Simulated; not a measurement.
## I(V) of Os(0001) / 4.5 Å / 3 layers Re(0001) / 4.5 Å / Os(0001)

Does scattering inside the middle film matter for Os(0001) / 4.5 Å / 3 layers Re(0001) / 4.5 Å / Os(0001)?

Program: an electronic-structure code. Level of theory: plane-wave DFT, PBE, PAW files; density and current solved under bias between two reservoirs (Landauer), atoms on ideal sites; PAW set soft_1. Results are calculated unless marked as measured.

## Step 1: Starting point

The cell holds 27 atoms: 24 Os and 3 Re. Cell: a = 2.734 Å, b = 2.734 Å, c = 75.062 Å, α = 90.0°, β = 90.0°, γ = 120.0°. It derives from Os and Re. Regions: left lead, 12 atoms (12 Os); right lead, 12 atoms (12 Os); film, 3 atoms (3 Re). Vacuum lies along c.

## Step 2: With a voltage probe of 50 meV

The density is solved on a 8×8 mesh with one point along the slab's normal, since vacuum closes the cell; the transmission takes a finer 16×16 mesh, because tunnelling weighs small parts of the zone. The current is taken at 300 K, and the energy step of 0.036 eV resolves that Fermi function; the density is filled with the wider smearing of 0.1 eV, which the coarser mesh needs. The outer part of each lead acts as a reservoir. The middle film gets a voltage probe: a level width of 0.05 eV and a Fermi level of its own, at which no net current enters it.

File input.yaml:

```yaml
crystal:
  lattice:
    - [2.7341, 0.0, 0.0]
    - [-1.36705, 2.3678000565, 0.0]
    - [0.0, 0.0, 75.0623987427]
  atoms:
    - { symbol: Os, position: [0.3333333333, 0.6666666667, 0.0932557461] }
    - { symbol: Os, position: [0.6666666667, 0.3333333333, 0.1220298066] }
    - { symbol: Os, position: [0.3333333333, 0.6666666667, 0.150803867] }
    - { symbol: Os, position: [0.6666666667, 0.3333333333, 0.1795779275] }
    - { symbol: Os, position: [0.3333333333, 0.6666666667, 0.208351988] }
    - { symbol: Os, position: [0.6666666667, 0.3333333333, 0.2371260484] }
    - { symbol: Os, position: [0.3333333333, 0.6666666667, 0.2659001089] }
    - { symbol: Os, position: [0.6666666667, 0.3333333333, 0.2946741694] }
    - { symbol: Os, position: [0.3333333333, 0.6666666667, 0.3234482298] }
    - { symbol: Os, position: [0.6666666667, 0.3333333333, 0.3522222903] }
    - { symbol: Os, position: [0.3333333333, 0.6666666667, 0.3809963508] }
    - { symbol: Os, position: [0.6666666667, 0.3333333333, 0.4097704112] }
    - { symbol: Re, position: [0.3333333333, 0.6666666667, 0.4697205337] }
    - { symbol: Re, position: [0.6666666667, 0.3333333333, 0.5] }
    - { symbol: Re, position: [0.3333333333, 0.6666666667, 0.5302794663] }
    - { symbol: Os, position: [0.6666666667, 0.3333333333, 0.5902295888] }
    - { symbol: Os, position: [0.3333333333, 0.6666666667, 0.6190036492] }
    - { symbol: Os, position: [0.6666666667, 0.3333333333, 0.6477777097] }
    - { symbol: Os, position: [0.3333333333, 0.6666666667, 0.6765517702] }
    - { symbol: Os, position: [0.6666666667, 0.3333333333, 0.7053258306] }
    - { symbol: Os, position: [0.3333333333, 0.6666666667, 0.7340998911] }
    - { symbol: Os, position: [0.6666666667, 0.3333333333, 0.7628739516] }
    - { symbol: Os, position: [0.3333333333, 0.6666666667, 0.791648012] }
    - { symbol: Os, position: [0.6666666667, 0.3333333333, 0.8204220725] }
    - { symbol: Os, position: [0.3333333333, 0.6666666667, 0.849196133] }
    - { symbol: Os, position: [0.6666666667, 0.3333333333, 0.8779701934] }
    - { symbol: Os, position: [0.3333333333, 0.6666666667, 0.9067442539] }
kpoints:
  mp_grid: { grid: [8, 8, 1] }
hamiltonian:
  xc: pbe
  pseudopotentials: { kind: paw, paw: { folder: soft_1 } }
scf:
  occupations: { method: fermi_dirac, width: 0.1 }
  max_iter: 80
output:
  current_voltage:
    leads: [[5, 7], [20, 22]]
    bias: [0.5]
    kmesh: [16, 16]
    de: 0.036
    electrode_ends: [11, 15]
    voltage_probe: { sites: [12, 14], broadening: 0.05 }
  write_potential: true
  write_density: true
  volumetric_format: npy
```

Launch:

```
> dft run input.yaml --threads 4 --pin off --max-ram 15360MiB --backend cpu --events-out ev --progress --plain --runs-dir out
```

Numbers of over 12 decimals in the logs are rounded to 6 here.

The program printed:

```text
Engine: dft, aarch64-unknown-linux-gnu
Pseudopotentials: kind: paw
Pseudopotential: Os, paw, valence charge 16, recommended cutoff 420 eV (normal), soft_1/Os.paw
Pseudopotential: Re, paw, valence charge 15, recommended cutoff 420 eV (normal), soft_1/Re.paw
Functional definition: PBE
  parameter kappa = 0.804
  parameter beta = 0.066725
  exchange = pbe_x(kappa = kappa, mu = beta*pi^2/3)
  correlation = pbe_c(beta = beta)
Crystal: 27 atoms, lattice volume = 485.939 Å³
Basis set: ecut = 420 eV, 9545 PW (Γ)
Bands: 258, of which v1, the nominal top of the filled ones, is band 215 counted from 1 (214 counted from 0)
Symmetry: 12 space group operations
Space group: P-6m2 (ITA 187), of the structure as read, at distance tolerance 7.9e-5 Å
k-points: 10 of 64 (time reversal used)
Non-local potential: Os, projectors of the file, l = 0: 3, l = 1: 2, l = 2: 2, l = 3: 1
Non-local potential: Re, projectors of the file, l = 0: 3, l = 1: 2, l = 2: 2, l = 3: 1
PAW form: soft (Blöchl's): semilocal exchange-correlation on the pseudo side does not see the compensation charge
PAW one-centre angular grid: Os, 590 points (default); XC on 64 Gauss nodes
PAW one-centre angular grid: Re, 590 points (default); XC on 64 Gauss nodes
Initial wavefunctions: pseudopotential atomic-orbital guess
Functional: x = pbe(κ = 0.804, μ = 0.219515), c = pbe(β = 0.066725)
SCF iter   1: F=—  HF=-305869.091733 eV  |F-HF|=—  |Δ(HF+E_count)|=         —  Δρ=5.59e-2  dr2=5.54e1  ethr=3.10e-3  ⟨swp⟩=7.0  Hψ=9962  notcnv=0  defer=12
preconditioner: auto → LDOS  [metal: Δε(μ)=0.087 eV  Ē_g=6.086 eV  σ=0.100 eV  W_gap=0.21  n_scr=104 (ndim 8)  ℏωp=24.6 eV  f_vac=0.172  D(μ)=16.57/eV (n_scr^D=58)  β→1.0]
SCF iter   2: F=—  HF=-305867.231906 eV  |F-HF|=—  |Δ(HF+E_count)|=    1.86e0  Δρ=4.28e-2  dr2=1.50e1  ethr=3.10e-3  ⟨swp⟩=3.2  Hψ=6278  notcnv=0  defer=28
SCF iter   3: F=—  HF=-305863.594099 eV  |F-HF|=—  |Δ(HF+E_count)|=    3.64e0  Δρ=8.68e-3  dr2=1.36e0  ethr=3.10e-3  ⟨swp⟩=3.3  Hψ=5967  notcnv=0  defer=25
SCF iter   4: F=—  HF=-305863.368780 eV  |F-HF|=—  |Δ(HF+E_count)|=   2.25e-1  Δρ=2.68e-3  dr2=8.56e-2  ethr=3.16e-4  ⟨swp⟩=3.1  Hψ=4818  notcnv=0  defer=29
SCF iter   5: F=—  HF=-305863.350530 eV  |F-HF|=—  |Δ(HF+E_count)|=   1.82e-2  Δρ=7.99e-4  dr2=6.26e-3  ethr=1.99e-5  ⟨swp⟩=2.8  Hψ=4437  notcnv=0  defer=29
SCF iter   6: F=—  HF=-305863.351375 eV  |F-HF|=—  |Δ(HF+E_count)|=   8.45e-4  Δρ=3.93e-4  dr2=2.00e-3  ethr=1.46e-6  ⟨swp⟩=3.0  Hψ=4556  notcnv=0  defer=29
SCF iter   7: F=—  HF=-305863.351606 eV  |F-HF|=—  |Δ(HF+E_count)|=   2.31e-4  Δρ=1.46e-4  dr2=5.90e-4  ethr=4.66e-7  ⟨swp⟩=2.8  Hψ=4102  notcnv=0  defer=29
SCF iter   8: F=—  HF=-305863.351563 eV  |F-HF|=—  |Δ(HF+E_count)|=   4.27e-5  Δρ=6.55e-5  dr2=4.82e-5  ethr=1.38e-7  ⟨swp⟩=2.3  Hψ=3829  notcnv=0  defer=29
SCF iter   9: F=—  HF=-305863.352762 eV  |F-HF|=—  |Δ(HF+E_count)|=   1.20e-3  Δρ=3.39e-5  dr2=1.42e-5  ethr=1.12e-8  ⟨swp⟩=2.8  Hψ=4352  notcnv=0  defer=29
SCF iter  10: F=—  HF=-305863.352764 eV  |F-HF|=—  |Δ(HF+E_count)|=   1.34e-6  Δρ=1.08e-5  dr2=4.42e-6  ethr=3.30e-9  ⟨swp⟩=2.4  Hψ=3759  notcnv=0  defer=29
SCF iter  11: F=—  HF=-305863.352764 eV  |F-HF|=—  |Δ(HF+E_count)|=   3.17e-7  Δρ=5.03e-6  dr2=8.10e-7  ethr=1.03e-9  ⟨swp⟩=2.2  Hψ=3764  notcnv=0  defer=29
SCF iter  12: F=-305863.352764 eV  HF=-305863.352764 eV  |F-HF|=3.70e-8  |Δ(HF+E_count)|=   3.13e-8  Δρ=1.90e-6  dr2=4.76e-8  ethr=2.33e-11  ⟨swp⟩=8.6  Hψ=9385  notcnv=0
SCF 1 converged in 12 iterations: F = -305863.352764 eV  dr2 = 4.76e-8
  greatest PAW one-centre occupation: 1.000 electrons in one spin orbital (limit 2), on the Os atom at site 18 (counted from 0), in its partial waves of l = 0
bias +0 V, iteration  1: dr2 2.33e-1 eV, mean Fermi level 19.0342 eV
bias +0 V, iteration  2: dr2 8.61e-3 eV, mean Fermi level 19.0356 eV
bias +0 V, iteration  3: dr2 1.00e-3 eV, mean Fermi level 19.0363 eV
bias +0 V, iteration  4: dr2 8.49e-5 eV, mean Fermi level 19.0367 eV
bias +0 V, iteration  5: dr2 5.12e-6 eV, mean Fermi level 19.0369 eV
bias +0 V, iteration  6: dr2 3.89e-7 eV, mean Fermi level 19.0370 eV
bias +0 V, iteration  7: dr2 9.51e-8 eV, mean Fermi level 19.0370 eV
transmission: 180 of 1800 steps passed
transmission: 360 of 1800 steps passed
[...]
transmission: 1800 of 1800 steps passed
bias +0.5 V, iteration  1: dr2 4.17e2 eV, mean Fermi level 19.0532 eV
bias +0.5 V, iteration  2: dr2 7.71e1 eV, mean Fermi level 19.0433 eV
bias +0.5 V, iteration  3: dr2 5.93e-1 eV, mean Fermi level 19.0392 eV
bias +0.5 V, iteration  4: dr2 1.70e-2 eV, mean Fermi level 19.0392 eV
bias +0.5 V, iteration  5: dr2 4.78e-4 eV, mean Fermi level 19.0394 eV
bias +0.5 V, iteration  6: dr2 1.02e-4 eV, mean Fermi level 19.0393 eV
bias +0.5 V, iteration  7: dr2 1.07e-5 eV, mean Fermi level 19.0392 eV
bias +0.5 V, iteration  8: dr2 4.87e-7 eV, mean Fermi level 19.0392 eV
bias +0.5 V, iteration  9: dr2 2.25e-8 eV, mean Fermi level 19.0392 eV
transmission: 180 of 1800 steps passed
transmission: 360 of 1800 steps passed
[...]
transmission: 1800 of 1800 steps passed
bias +0.5 V, iteration  1: dr2 5.72e-1 eV, mean Fermi level 19.0446 eV
bias +0.5 V, iteration  2: dr2 2.18e-2 eV, mean Fermi level 19.0437 eV
bias +0.5 V, iteration  3: dr2 3.41e-4 eV, mean Fermi level 19.0436 eV
bias +0.5 V, iteration  4: dr2 1.56e-5 eV, mean Fermi level 19.0436 eV
bias +0.5 V, iteration  5: dr2 1.10e-6 eV, mean Fermi level 19.0436 eV
bias +0.5 V, iteration  6: dr2 1.92e-7 eV, mean Fermi level 19.0436 eV
bias +0.5 V, iteration  7: dr2 2.80e-8 eV, mean Fermi level 19.0436 eV
transmission: 180 of 1800 steps passed
transmission: 360 of 1800 steps passed
[...]
transmission: 1800 of 1800 steps passed
bias +0.5 V, iteration  1: dr2 1.76e-1 eV, mean Fermi level 19.0406 eV
bias +0.5 V, iteration  2: dr2 1.13e-2 eV, mean Fermi level 19.0411 eV
bias +0.5 V, iteration  3: dr2 5.87e-4 eV, mean Fermi level 19.0412 eV
bias +0.5 V, iteration  4: dr2 2.26e-5 eV, mean Fermi level 19.0413 eV
bias +0.5 V, iteration  5: dr2 1.02e-6 eV, mean Fermi level 19.0413 eV
bias +0.5 V, iteration  6: dr2 7.36e-7 eV, mean Fermi level 19.0413 eV
bias +0.5 V, iteration  7: dr2 2.40e-8 eV, mean Fermi level 19.0413 eV
transmission: 180 of 1800 steps passed
transmission: 360 of 1800 steps passed
[...]
transmission: 1800 of 1800 steps passed
WARN: The output density's exchange-correlation potential varies sharply where the density is thin. Do not read a vacuum level from v_tot or v_xc, or from such a field of the output density. On a cell that repeats whose density bears no net charge and no dipole along the vacuum's axis use v_es (v_loc + v_h of the components); under efield.dipole_correction with no amplitude use v_es + v_field, which holds any externa [...]
SCF converged after 12 iterations
Free energy (F): -305863.352764 eV
Harris-Foulkes:  -305863.352764 eV  (|F-HF|=3.70e-8)
Internal energy: -305862.711955 eV  (E = F + TS)
E sigma→0 (E₀):  -305863.032359 eV
Entropy (-TS):   -0.640809 eV (-23.734 meV/atom)
Fermi energy:    19.028145 eV
--- Per-component energies (eV) ---
  E_band       = -4633.408712
  E_kinetic    = 13358.760236
  E_local      = -596673.746789  (includes V_loc(G=0)·N_el)
  E_nonlocal   = 4951.632196
  E_hartree    = 293472.414805
  E_xc         = -6673.686696
  E_vxc        = -6768.079790  (∫ρ·V_xc dr)
  E_paw        = -243245.226502  (= ΣΔE_a)
  E_vpaw       = -6446.834659  (= ΣTr[D̂ρ^β])
  E_aug_tail   = 0.010688  (compensation charges beyond the density's cutoff)
  E_ewald      = 228947.130109
  E_smearing   = -0.640809  (= −TS)
  E_closure    = -0.000000  (closes the sum)
  Σ components = -305863.352764   (vs F -305863.352764, Δ=0.00e0)
--- Band table (eV; the first three rows and the last of 10) ---
  k-point 0: bands = [... 211 lower, 17.6487, 17.6487, 17.9527, 17.9669, 17.9669, 17.9669, 17.9669, 17.9739, ... 39 higher]
  k-point 1: bands = [... 211 lower, 17.5125, 17.5454, 17.6632, 17.6662, 17.6854, 17.8223, 17.8307, 17.8307, ... 39 higher]
  k-point 2: bands = [... 211 lower, 18.2915, 18.3102, 18.3616, 18.3813, 18.3952, 18.5911, 18.5911, 18.6016, ... 39 higher]
  k-point 9: bands = [... 211 lower, 19.9874, 19.9876, 20.0136, 20.0138, 20.3900, 20.3900, 20.4391, 20.4391, ... 39 higher]
--- Current–voltage curve ---
  leads      : [5, 7] from 7.00 to 30.76 and [20, 22] from 44.30 to 68.06 Å, reservoirs outside 22.12 and 52.94
  electrodes : end at 30.76 and 44.30 Å
  density    : 286 bands, filled at a thermal energy of 1.000e-1 eV; current at 300 K
  bias (V)   current (A)   every other point   every other energy   edges, levels   drop (V)   electrons moved   misfit (meV)   iterations
        +0      0.0000e0            0.0000e0             0.0000e0        0.0000e0     +0.000            0.00e0           67.0   7
      +0.5     3.0044e-6           4.1999e-6            3.0251e-6       1.4181e-9     +0.453           3.00e-3           80.1   23
  At 0 V the conductance is 5.9190e-6 S, 9.1430e13 S/m².
```

Run time: 15 min. Hardware: 4 threads of Arm Neoverse V1, shared host; peak memory 3.4 GiB; 48 min of CPU time.

The column dr2 measures how far the density is from self-consistency, as an energy; F and HF (Harris–Foulkes) agree once it is small.

Numbers from this step:

```yaml
free_energy: -305863.3528 eV
energy_at_zero_smearing: -305863.0324 eV
fermi_energy: 19.03 eV
conductance_at_0_v: 9.14e13 S/m²
conductance_at_0_v_per_cell: 0.07639 G₀
current_at_0p5_v: 3.00e-6 A
voltage_drop_at_0p5_v: 0.4526 V
cell_area: 6.474 Å²
i_v_at_the_lowest_positive_bias_per_cell: 0.07755 G₀
```

Cell area 6.474 Å². Current through one cell, I against bias:

| bias (V) | current through one cell, I (μA) |
| --- | --- |
| 0.000 | 0 |
| 0.500 | 3.00 |

Curves for up to five of the biases; the window between the two Fermi levels is ±V/2. Table of transmission per spin, zone mean by energy, zero at the mean Fermi level; read off at these points:

| energy (eV) | 0 V | 0.5 V |
| --- | --- | --- |
| -0.540 | - | 0.0395 |
| -0.504 | - | 0.0381 |
| -0.432 | - | 0.0415 |
| -0.396 | - | 0.0447 |
| -0.324 | - | 0.0453 |
| -0.288 | 0.0535 | 0.0410 |
| -0.216 | 0.0513 | 0.0435 |
| -0.180 | 0.0507 | 0.0413 |
| -0.144 | 0.0516 | 0.0406 |
| -0.072 | 0.0486 | 0.0463 |
| -0.036 | 0.0501 | 0.0490 |
| 0.000 | 0.0485 | 0.0470 |
| 0.036 | 0.0454 | 0.0429 |
| 0.072 | 0.0420 | 0.0399 |
| 0.144 | 0.0362 | 0.0475 |
| 0.180 | 0.0344 | 0.0465 |
| 0.216 | 0.0393 | 0.0425 |
| 0.252 | 0.0503 | 0.0399 |
| 0.288 | 0.0403 | 0.0399 |
| 0.324 | - | 0.0408 |
| 0.396 | - | 0.0397 |
| 0.432 | - | 0.0383 |
| 0.504 | - | 0.0342 |
| 0.540 | - | 0.0311 |

The open channels of the leads at 0 V, zone mean by energy, zero at the Fermi level:

| energy (eV) | channels left | channels right |
| --- | --- | --- |
| -0.288 | 1.31 | 1.31 |
| -0.252 | 1.34 | 1.34 |
| -0.216 | 1.34 | 1.34 |
| -0.180 | 1.24 | 1.24 |
| -0.144 | 1.24 | 1.24 |
| -0.108 | 1.24 | 1.24 |
| -0.072 | 1.20 | 1.20 |
| -0.036 | 1.20 | 1.20 |
| 0.000 | 1.20 | 1.20 |
| 0.036 | 1.19 | 1.19 |
| 0.072 | 1.21 | 1.21 |
| 0.108 | 1.21 | 1.21 |
| 0.144 | 1.17 | 1.17 |
| 0.180 | 1.17 | 1.17 |
| 0.216 | 1.14 | 1.14 |
| 0.252 | 1.12 | 1.12 |
| 0.288 | 1.14 | 1.14 |

Table of Hartree potential energy less that at 0 V, planar mean, 0.5 V by z:

| z (Å) | Hartree potential energy less that at 0 V, planar mean, 0.5 V (eV) |
| --- | --- |
| 0.0 | 0.00272 |
| 2.5 | 0.123 |
| 5.0 | 0.237 |
| 7.5 | 0.255 |
| 10.0 | 0.255 |
| 12.5 | 0.251 |
| 15.0 | 0.246 |
| 17.5 | 0.239 |
| 20.0 | 0.233 |
| 22.5 | 0.225 |
| 25.0 | 0.219 |
| 27.5 | 0.211 |
| 30.0 | 0.210 |
| 32.5 | 0.152 |
| 35.0 | 0.00301 |
| 37.5 | -0.00327 |
| 40.0 | -0.0109 |
| 42.5 | -0.176 |
| 45.0 | -0.225 |
| 47.5 | -0.224 |
| 50.0 | -0.226 |
| 52.5 | -0.227 |
| 55.0 | -0.229 |
| 57.5 | -0.232 |
| 60.0 | -0.237 |
| 62.5 | -0.242 |
| 65.0 | -0.246 |
| 67.5 | -0.246 |
| 70.0 | -0.229 |
| 72.5 | -0.120 |

The biased cycles converged, and the potential of a lead differs from one period to the next by at most 80 meV, more than the few hundredths of an eV wanted.

By hand: at 0.5 V the transmission averages 0.0437 per spin between −V/2 and V/2, so I ≈ G0 T V = 7.748×10⁻⁵ S × 0.0437 × 0.5 V = 1.7e-6 A, against 3.0e-6 A from the program's sum. The listed transmission is the coherent part alone; the rest of the current passes by way of the voltage probe.

(Part 1 of 2 ends here.)

[Logs are printed without paths, hosts, clocks, repeated set-up lines and the standing remarks that a program may print on its own settings, such as how far it seeks lower states.]

[Hosts, paths, dates, database ids (printed as entryN), source tags and the programs' standing remarks are cut or masked in the printed files.]
